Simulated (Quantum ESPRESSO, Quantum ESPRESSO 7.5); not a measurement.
# 2H-TaS2, 1 layer: vacuum convergence

Wanted: the cheapest sound input for 2H-TaS2, 1 layer, from a series that sets result against time.

Program: Quantum ESPRESSO 7.5. Level of theory: plane-wave DFT, PBE, GBRV ultrasoft pseudopotentials. Results are calculated unless marked as measured.

**1. Set-up**

The cell holds 3 atoms: 2 S and 1 Ta. Its edges and angles: a = 3.340 Å, b = 3.340 Å, c = 27.488 Å, α = 90.0°, β = 90.0°, γ = 120.0°. It derives from TaS2. Vacuum lies along c.

As a file:

```cif
data_structure
_symmetry_space_group_name_H-M 'P 1'
_symmetry_Int_Tables_number 1
_cell_length_a 3.3400
_cell_length_b 3.3400
_cell_length_c 27.4880
_cell_angle_alpha 90.000
_cell_angle_beta 90.000
_cell_angle_gamma 120.000
_cell_volume 265.56
loop_
_atom_site_label
_atom_site_type_symbol
_atom_site_fract_x
_atom_site_fract_y
_atom_site_fract_z
_atom_site_occupancy
S1 S 0.33333 0.66667 0.43655 1
Ta2 Ta 0.00000 0.00000 0.50000 1
S3 S 0.33333 0.66667 0.56345 1
```

**2. Self-consistent run: 24 Å of vacuum**

The first run is the reference of the series.

Input file c0.in:

```
&control
  prefix = 'c0'
  outdir = './out'
  pseudo_dir = './pseudo'
  calculation = 'scf'
  tprnfor = .true.
/
&system
  ibrav = 0
  nat = 3
  ntyp = 2
  ecutwfc = 40
  ecutrho = 200
  occupations = 'smearing'
  smearing = 'fd'
  degauss = 0.004
  nspin = 2
  starting_magnetization(2) = 0.17
/
&electrons
  conv_thr = 1e-07
  mixing_beta = 0.4
  electron_maxstep = 120
  mixing_mode = 'local-TF'
/
ATOMIC_SPECIES
  S   32.0600  s_pbe_v1.4.uspp.F.UPF
  Ta  180.9479  ta_pbe_v1.uspp.F.UPF
CELL_PARAMETERS angstrom
  3.34000000000000 0.00000000000000 0.00000000000000
  -1.67000000000000 2.89252484864002 0.00000000000000
  0.00000000000000 0.00000000000000 27.48796024442176
ATOMIC_POSITIONS crystal
  S   0.333333333333 0.666666666667 0.436554764097
  Ta  0.000000000000 0.000000000000 0.500000000000
  S   0.333333333333 0.666666666667 0.563445235903
K_POINTS automatic
  12 12 1 0 0 0
```

The run is started by

```bash
> OMP_NUM_THREADS=1 mpirun -n 4 pw.x -nk 4 -in c0.in > c0.out
```

The program printed:

```text
Program PWSCF v.7.5 starts
[citation notice left out]

     Parallel version (MPI & OpenMP), running on       4 processor cores
     Number of MPI processes:                 4
     Threads/MPI process:                     1

     MPI processes distributed on     1 nodes
[...]
Current dimensions of program PWSCF are:
     Max number of different atomic species (ntypx) = 10
     Max number of k-points (npk) =  40000
     Max angular momentum in pseudopotentials (lmaxx) =  4
     Message from routine setup:
     using ibrav=0 with symmetry is DISCOURAGED, use correct ibrav instead

     K-points division:     npool     =       4
     Subspace diagonalization in iterative solution of the eigenvalue problem:
     a serial algorithm will be used

     G-vector sticks info
     --------------------
     sticks:   dense  smooth     PW     G-vecs:    dense   smooth      PW
     Sum         559     439    127                85607    61295   10165

     Using Slab Decomposition

     bravais-lattice index     =            0
     lattice parameter (alat)  =       6.3117  a.u.
     unit-cell volume          =    1792.1018 (a.u.)^3
     number of atoms/cell      =            3
     number of atomic types    =            2
     number of electrons       =        25.00
     number of Kohn-Sham states=           17
     kinetic-energy cutoff     =      40.0000  Ry
     charge density cutoff     =     200.0000  Ry
     scf convergence threshold =      1.0E-07
     mixing beta               =       0.4000
     number of iterations used =            8  local-TF  mixing
     Exchange-correlation= SLA  PW   PBE  PBE
                           (   1   4   3   4   0   0   0)

     celldm(1)=   6.311685  celldm(2)=   0.000000  celldm(3)=   0.000000
     celldm(4)=   0.000000  celldm(5)=   0.000000  celldm(6)=   0.000000

     crystal axes: (cart. coord. in units of alat)
               a(1) = (   1.000000   0.000000   0.000000 )
               a(2) = (  -0.500000   0.866025   0.000000 )
               a(3) = (   0.000000   0.000000   8.229928 )

     reciprocal axes: (cart. coord. in units 2 pi/alat)
               b(1) = (  1.000000  0.577350 -0.000000 )
               b(2) = (  0.000000  1.154701  0.000000 )
               b(3) = (  0.000000 -0.000000  0.121508 )

     PseudoPot. # 1 for S  read from file:
     ./pseudo/s_pbe_v1.4.uspp.F.UPF
     Pseudo is Ultrasoft + core correction, Zval =  6.0
     Generated by new atomic code, or converted to UPF format
     Using radial grid of  907 points,  6 beta functions with:
                l(1) =   0
                l(2) =   0
                l(3) =   1
                l(4) =   1
                l(5) =   2
                l(6) =   2
     Q(r) pseudized with  8 coefficients,  rinner =    1.300   1.300   1.300
                                                       1.300   1.300

     PseudoPot. # 2 for Ta read from file:
     ./pseudo/ta_pbe_v1.uspp.F.UPF
     Pseudo is Ultrasoft + core correction, Zval = 13.0
     Generated by new atomic code, or converted to UPF format
     Using radial grid of  921 points,  7 beta functions with:
                l(1) =   0
                l(2) =   0
                l(3) =   1
                l(4) =   1
                l(5) =   2
                l(6) =   2
                l(7) =   3
     Q(r) pseudized with  6 coefficients,  rinner =    1.300   1.300   1.300
                                                       1.300   1.300   1.300
                                                       1.300

     atomic species   valence    mass     pseudopotential
     S                 6.00    32.06000     S ( 1.00)
     Ta               13.00   180.94790     Ta( 1.00)

     Starting magnetic structure
     atomic species   magnetization
     S               0.000
     Ta              0.170

     12 Sym. Ops. (no inversion) found

   Cartesian axes

     site n.     atom                  positions (alat units)
         1        S      tau(   1) = (  -0.0000000   0.5773503   3.5928144  )
         2        Ta     tau(   2) = (   0.0000000   0.0000000   4.1149641  )
         3        S      tau(   3) = (  -0.0000000   0.5773503   4.6371138  )

     number of k points=    19  Fermi-Dirac smearing, width (Ry)=  0.0040
                       cart. coord. in units 2pi/alat
        k(    1) = (   0.0000000   0.0000000   0.0000000), wk =   0.0069444
        k(    2) = (   0.0000000   0.0962250   0.0000000), wk =   0.0416667
        k(    3) = (   0.0000000   0.1924501   0.0000000), wk =   0.0416667
        k(    4) = (   0.0000000   0.2886751   0.0000000), wk =   0.0416667
        k(    5) = (   0.0000000   0.3849002   0.0000000), wk =   0.0416667
        k(    6) = (   0.0000000   0.4811252   0.0000000), wk =   0.0416667
        k(    7) = (   0.0000000  -0.5773503   0.0000000), wk =   0.0208333
        k(    8) = (   0.0833333   0.1443376   0.0000000), wk =   0.0416667
        k(    9) = (   0.0833333   0.2405626   0.0000000), wk =   0.0833333
        k(   10) = (   0.0833333   0.3367877   0.0000000), wk =   0.0833333
[...]
k(   19) = (   0.3333333   0.5773503   0.0000000), wk =   0.0138889

     Dense  grid:    85607 G-vectors     FFT dimensions: (  30,  30, 240)

     Smooth grid:    61295 G-vectors     FFT dimensions: (  25,  25, 216)

     Estimated max dynamical RAM per process >     238.32 MB

     Estimated total dynamical RAM >     827.87 MB
     Generating pointlists ...
     new r_m :   0.3211 (alat units)  2.0267 (a.u.) for type    1
     new r_m :   0.3211 (alat units)  2.0267 (a.u.) for type    2

     Initial potential from superposition of free atoms

     starting charge      24.9988, renormalised to      25.0000

     negative rho (up, down):  5.369E-02 3.804E-02
     Starting wfcs are   21 randomized atomic wfcs

     total cpu time spent up to now is        1.5 secs

     per-process dynamical memory:    93.2 Mb

     Self-consistent Calculation

     iteration #  1     ecut=    40.00 Ry     beta= 0.40
     Davidson diagonalization with overlap
     ethr =  1.00E-02,  avg # of iterations =  2.4

     Threshold (ethr) on eigenvalues was too large:
     Diagonalizing with lowered threshold

     Davidson diagonalization with overlap
     ethr =  8.94E-04,  avg # of iterations =  1.4

     negative rho (up, down):  5.063E-02 4.076E-02

     total cpu time spent up to now is        5.9 secs

     total energy              =    -190.26903856 Ry
     estimated scf accuracy    <       0.22150538 Ry

     total magnetization       =     0.75 Bohr mag/cell
     absolute magnetization    =     0.88 Bohr mag/cell

     iteration #  2     ecut=    40.00 Ry     beta= 0.40
[...]
negative rho (up, down):  4.727E-02 4.483E-02

[...]
total energy              =    -190.26381427 Ry
     estimated scf accuracy    <       0.07574473 Ry

     total magnetization       =     0.71 Bohr mag/cell
     absolute magnetization    =     0.81 Bohr mag/cell

     iteration #  3     ecut=    40.00 Ry     beta= 0.40
[...]
negative rho (up, down):  4.765E-02 4.682E-02

[...]
total energy              =    -190.27112326 Ry
     estimated scf accuracy    <       0.01294487 Ry

     total magnetization       =     0.62 Bohr mag/cell
     absolute magnetization    =     0.68 Bohr mag/cell

     iteration #  4     ecut=    40.00 Ry     beta= 0.40
[...]
negative rho (up, down):  4.732E-02 4.790E-02

[...]
total energy              =    -190.27220356 Ry
     estimated scf accuracy    <       0.00330910 Ry

     total magnetization       =     0.56 Bohr mag/cell
     absolute magnetization    =     0.60 Bohr mag/cell

     iteration #  5     ecut=    40.00 Ry     beta= 0.40
[...]
negative rho (up, down):  4.762E-02 4.755E-02

[...]
total energy              =    -190.27255117 Ry
     estimated scf accuracy    <       0.00079189 Ry

     total magnetization       =     0.51 Bohr mag/cell
     absolute magnetization    =     0.53 Bohr mag/cell

     iteration #  6     ecut=    40.00 Ry     beta= 0.40
[...]
negative rho (up, down):  4.786E-02 4.764E-02

[...]
total energy              =    -190.27276148 Ry
     estimated scf accuracy    <       0.00184586 Ry

     total magnetization       =     0.43 Bohr mag/cell
     absolute magnetization    =     0.44 Bohr mag/cell

     iteration #  7     ecut=    40.00 Ry     beta= 0.40
[...]
negative rho (up, down):  4.746E-02 4.765E-02

[...]
total energy              =    -190.27269606 Ry
     estimated scf accuracy    <       0.00057464 Ry

     total magnetization       =     0.39 Bohr mag/cell
     absolute magnetization    =     0.40 Bohr mag/cell

     iteration #  8     ecut=    40.00 Ry     beta= 0.40
[...]
negative rho (up, down):  4.788E-02 4.803E-02

[...]
total energy              =    -190.27290395 Ry
     estimated scf accuracy    <       0.00013417 Ry

     total magnetization       =     0.29 Bohr mag/cell
     absolute magnetization    =     0.30 Bohr mag/cell

     iteration #  9     ecut=    40.00 Ry     beta= 0.40
[...]
negative rho (up, down):  4.901E-02 4.906E-02

[...]
total energy              =    -190.27267041 Ry
     estimated scf accuracy    <       0.00024507 Ry

     total magnetization       =     0.23 Bohr mag/cell
     absolute magnetization    =     0.24 Bohr mag/cell

     iteration # 10     ecut=    40.00 Ry     beta= 0.40
[...]
negative rho (up, down):  4.905E-02 4.909E-02

[...]
total energy              =    -190.27303122 Ry
     estimated scf accuracy    <       0.00009256 Ry

     total magnetization       =     0.10 Bohr mag/cell
     absolute magnetization    =     0.10 Bohr mag/cell

     iteration # 11     ecut=    40.00 Ry     beta= 0.40
[...]
negative rho (up, down):  4.834E-02 4.826E-02

[...]
total energy              =    -190.27299453 Ry
     estimated scf accuracy    <       0.00002443 Ry

     total magnetization       =     0.06 Bohr mag/cell
     absolute magnetization    =     0.07 Bohr mag/cell

     iteration # 12     ecut=    40.00 Ry     beta= 0.40
[...]
negative rho (up, down):  4.814E-02 4.812E-02

[...]
total energy              =    -190.27306595 Ry
     estimated scf accuracy    <       0.00000307 Ry

     total magnetization       =     0.00 Bohr mag/cell
     absolute magnetization    =     0.00 Bohr mag/cell

     iteration # 13     ecut=    40.00 Ry     beta= 0.40
[...]
negative rho (up, down):  4.806E-02 4.806E-02

[...]
total energy              =    -190.27306872 Ry
     estimated scf accuracy    <       0.00000053 Ry

     total magnetization       =    -0.01 Bohr mag/cell
     absolute magnetization    =     0.01 Bohr mag/cell

     iteration # 14     ecut=    40.00 Ry     beta= 0.40
[...]
negative rho (up, down):  4.803E-02 4.803E-02

[...]
total energy              =    -190.27306899 Ry
     estimated scf accuracy    <       0.00000033 Ry

     total magnetization       =    -0.00 Bohr mag/cell
     absolute magnetization    =     0.00 Bohr mag/cell

     iteration # 15     ecut=    40.00 Ry     beta= 0.40
[...]
negative rho (up, down):  4.803E-02 4.803E-02

     Magnetic moment per site  (integrated on atomic sphere of radius R)
     atom   1 (R=0.321)  charge=  4.5608  magn= -0.0002
     atom   2 (R=0.321)  charge=  9.7931  magn= -0.0018
     atom   3 (R=0.321)  charge=  4.5608  magn= -0.0002

[...]
End of self-consistent calculation

 ------ SPIN UP ------------

          k = 0.0000 0.0000 0.0000 (  7629 PWs)   bands (ev):

   -70.8229 -37.1914 -37.1070 -37.1070 -15.8680 -14.8626  -7.8174  -4.3652
    -4.0352  -4.0352  -3.1240  -3.1240  -2.0519   0.3114   0.3114   0.6812
     0.6812

          k = 0.0000 0.0962 0.0000 (  7687 PWs)   bands (ev):

   -70.8221 -37.1886 -37.1250 -37.1112 -15.7794 -14.8211  -7.6912  -4.4786
    -4.3617  -3.9600  -3.2779  -3.2605  -2.0829   0.1164   0.2753   0.6204
     0.8415

          k = 0.0000 0.1925 0.0000 (  7703 PWs)   bands (ev):

   -70.8199 -37.1801 -37.1734 -37.1228 -15.5274 -14.7032  -7.3419  -5.1162
    -4.8116  -3.7650  -3.6392  -3.6215  -2.2571  -0.1193   0.2295   0.6542
     1.2033

          k = 0.0000 0.2887 0.0000 (  7689 PWs)   bands (ev):

   -70.8168 -37.2386 -37.1686 -37.1385 -15.1555 -14.5302  -6.8986  -5.9331
    -5.3553  -4.0430  -3.9876  -3.5343  -2.6129  -0.0239   0.3072   0.9047
     1.5671

          k = 0.0000 0.3849 0.0000 (  7667 PWs)   bands (ev):

   -70.8138 -37.3029 -37.1571 -37.1540 -14.7402 -14.3402  -6.9879  -6.1614
    -5.9749  -4.3823  -4.2094  -3.3611  -2.8898   0.3775   0.5874   1.2266
     1.8221

          k = 0.0000 0.4811 0.0000 (  7665 PWs)   bands (ev):

   -70.8115 -37.3497 -37.1654 -37.1486 -14.3973 -14.1878  -7.4926  -6.4484
    -5.9593  -4.6025  -4.3132  -3.2770  -2.8898   0.9136   0.9659   1.4521
     1.9559

[...]
the Fermi energy is    -2.4702 ev

!    total energy              =    -190.27306908 Ry
     estimated scf accuracy    <          8.8E-09 Ry
     smearing contrib. (-TS)   =      -0.00190565 Ry
     internal energy E=F+TS    =    -190.27116343 Ry

     The total energy is F=E-TS. E is the sum of the following terms:
     one-electron contribution =   -1400.69719854 Ry
     hartree contribution      =     698.73313593 Ry
     xc contribution           =     -58.89595061 Ry
     ewald contribution        =     570.58884978 Ry

     total magnetization       =    -0.00 Bohr mag/cell
     absolute magnetization    =     0.00 Bohr mag/cell

     convergence has been achieved in  15 iterations

     negative rho (up, down):  4.803E-02 4.803E-02

     Forces acting on atoms (cartesian axes, Ry/au):

     atom    1 type  1   force =     0.00000000   -0.00000000    0.09951789
     atom    2 type  2   force =     0.00000000   -0.00000000    0.00000000
     atom    3 type  1   force =     0.00000000    0.00000000   -0.09951789

     Total force =     0.140740     Total SCF correction =     0.000038

[...]
=------------------------------------------------------------------------------=
   JOB DONE.
=------------------------------------------------------------------------------=
```

It took 42 s on 4 MPI ranks of Arm Neoverse V2, shared host; peak memory 1 GiB.

Numbers from this step:

- free energy: -2588.7970 eV
- energy at zero smearing: -2588.7840 eV
- Fermi energy: -2.470 eV
- site moments: -2.00e-4, -0.0018, -2.00e-4 μB

The program's own clock; routines nest. Time by routine:

```tsv
routine	wall time (s)	calls
PWSCF	41.63	1
electrons	39.46	1
c_bands	20.2	16
cegterg	17.66	160
h_psi	13.96	506
fftw	12.06	15772
vloc_psi	11.38	506
sum_band	8.81	16
mix_rho	5.01	16
newd	3.4	16
ffts	2.68	1786
v_of_rho	2.18	16
calbec	1.89	706
init_run	1.38	1
```

The run needed 15 iterations to bring the estimated error under 1e-07 Ry; the largest force on any atom, held or free, is 2.56 eV/Å, so this geometry is far from relaxed and its levels are not those of the real material. The starting moments died out.

**3. Potential by pp.x**

plot_num = 11 writes the bare and Hartree potential. It leaves out exchange and correlation, which fade slowly, so it flattens close to the surface.

Input file c0.pot.in:

```
&inputpp
  prefix = 'c0'
  outdir = './out'
  filplot = 'c0.pot.dat'
  plot_num = 11
/
```

The run is started by

```bash
> OMP_NUM_THREADS=1 mpirun -n 4 pp.x -in c0.pot.in > c0.pot.out
```

The program printed:

```text
[banner, memory and clock lines left out]
Program POST-PROC v.7.5 starts

          URL

     ./out/c0.save/

     IMPORTANT: XC functional enforced from input :
     Exchange-correlation= PBE
                           (   1   4   3   4   0   0   0)
     Any further DFT definition will be discarded
     Please, verify this is what you really want

     negative rho (up, down):  4.803E-02 4.803E-02

     Calling punch_plot, plot_num =  11
     Writing data to file  c0.pot.dat
     Message from routine chdens:
     namelist plot not found or invalid, exiting
```

Elapsed: 1.1 s, on 4 MPI ranks; peak memory 0.16 GiB.

Read from the output:

| Quantity | Value |
| --- | --- |
| potential in the middle of the vacuum, over the Fermi level | 5.868 eV |

Electrostatic potential energy of an electron; zero at the Fermi level. Potential energy, planar mean against z:

```tsv
z (Å)	potential energy, planar mean (eV)
0	5.87
1	5.87
2	5.87
3	5.87
4	5.87
5	5.87
6	5.87
7	5.87
8	5.87
9	5.86
10	5.79
11	3.98
12	-11.0
13	-4.21
14	-6.43
15	-5.48
16	-2.74
17	5.50
18	5.85
19	5.87
20	5.87
21	5.87
22	5.87
23	5.87
24	5.87
25	5.87
26	5.87
27	5.87
```

Inside the slab this potential holds the local part of the pseudopotentials, which can be repulsive at the nuclei; only its value in the vacuum has a meaning of its own.

(Part 1 of 3 ends here.)

[Logs are printed without paths, hosts, clocks, repeated set-up lines and the standing remarks that a program may print on its own settings, such as how far it seeks lower states.]

[Hosts, paths, dates, database ids (printed as entryN), source tags and the programs' standing remarks are cut or masked in the printed files.]

[Maps of the electrostatic potential energy from the unnamed code leave out the sawtooth potential of an applied field or a dipole correction, so their vacuum need not be flat; planar profiles and work functions include it.]
